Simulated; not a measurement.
# BiB (model cell, started as CsCl type), mode at q = (0.25, 0.25, -0.5) of 241.8i cm⁻¹, pattern of space group no. 63: energy from the parent against largest atomic shift, fitted and tested on a withheld row

System: BiB (model cell, started as CsCl type), mode at q = (0.25, 0.25, -0.5) of 241.8i cm⁻¹, pattern of space group no. 63, 4 B and 4 Bi in the cell. Cell as run: a = 4.736, b = 5.801, c = 5.801 Å, angles 70.5, 90.0, 90.0°, 8 atoms. From the study “BiB (model cell, started as CsCl type): a soft mode frozen in”.

Method: DFT r2SCAN, scalar-relativistic, plane waves, PAW. Settings shared by all rows: cutoff 500 eV, Methfessel-Paxton occupations, smearing width 0.2 eV. Each path keeps the symmetry of its pattern, so a lower phase may lie along a pattern not tried. The volume moved by more than a tenth on the k mesh of the start, so the energy gain is rough. Spin-orbit coupling is left out, which can matter for the heavy elements here. A phonon run warned that its eigensolver left some bands unconverged in a pass. The starting cell was built on a prototype and not taken from a measurement, so the phase need not exist.

The table, with one value held back:

```csv
largest atomic shift (Å),energy from the parent (meV/atom)
0,0.00
0.04,-0.83
0.08,-3.24
0.14,?
0.22,-20.16
0.32,-35.45
0.45,-48.07
0.6,-36.23
```

Fit the rows given and predict the energy from the parent at largest atomic shift = 0.14 Å.

**Law.** Measured from the parent, where it is zero, the energy is expanded in even powers of the amplitude, as for a mode whose two signs are alike. In symbols, E = c2 u² + c4 u⁴ + c6 u⁶, with energy from the parent in meV/atom.

**Fit.** Least squares on 6 rows gives c2 = -479.13, c4 = 1379.34 and c6 = -911.154.

```csv
largest atomic shift (Å),computed,fit,computed − fit
0.04,-0.83,-0.763,-0.067
0.08,-3.24,-3.010,-0.230
0.22,-20.16,-20.062,-0.098
0.32,-35.45,-35.578,0.128
0.45,-48.07,-48.028,-0.042
0.6,-36.23,-36.235,0.005
```

The quadratic term is negative, so the parent is unstable along this mode; the fit's minimum lies at u = 0.472 Å, 48.4 meV/atom down.

**Prediction.** At largest atomic shift = 0.14 Å the law predicts -8.868 meV/atom. The computed value is -9.24 meV/atom, 0.372 below the prediction. The row lies between fitted rows, so this is an interpolation. The miss is 3.1 times the rms residual of the fit, 0.119.

Measured cost of this study's runs, whether or not they are used above (r2SCAN, BiB, cutoff 500 eV), all on 4 threads of Arm Neoverse V1, shared host:

| run | atoms | k-mesh | q-mesh | runs | wall time |
| --- | --- | --- | --- | --- | --- |
| SCF | 2 | 6×6×6 | – | 1 | 0.85 s |
| cell relaxation | 2 | 6×6×6 | – | 1 | 3.6 s |
| cell relaxation | 2 | 12×12×12 | – | 2 | 9.1 s each |
| SCF | 2 | 12×12×12 | – | 1 | 2 s |
| DFPT phonons | 2 | 12×12×12 | – | 1 | 34 s |
| DFPT phonons | 2 | 12×12×12 | 4×4×4 | 1 | 22 min |
| SCF | 4 | 12×10×10 | – | 8 | 7.9 to 10 s each |
| cell relaxation | 4 | 12×10×10 | – | 1 | 1.7 min |
| cell relaxation | 4 | 8×8×14 | – | 1 | 43 s |
| DFPT phonons | 4 | 8×8×14 | – | 1 | 5.2 min |
| SCF | 8 | 8×8×8 | – | 8 | 18 to 24 s each |

[Logs are printed without paths, hosts, clocks, repeated set-up lines and the standing remarks that a program may print on its own settings, such as how far it seeks lower states.]

[Hosts, paths, dates, database ids (printed as entryN), source tags and the programs' standing remarks are cut or masked in the printed files.]
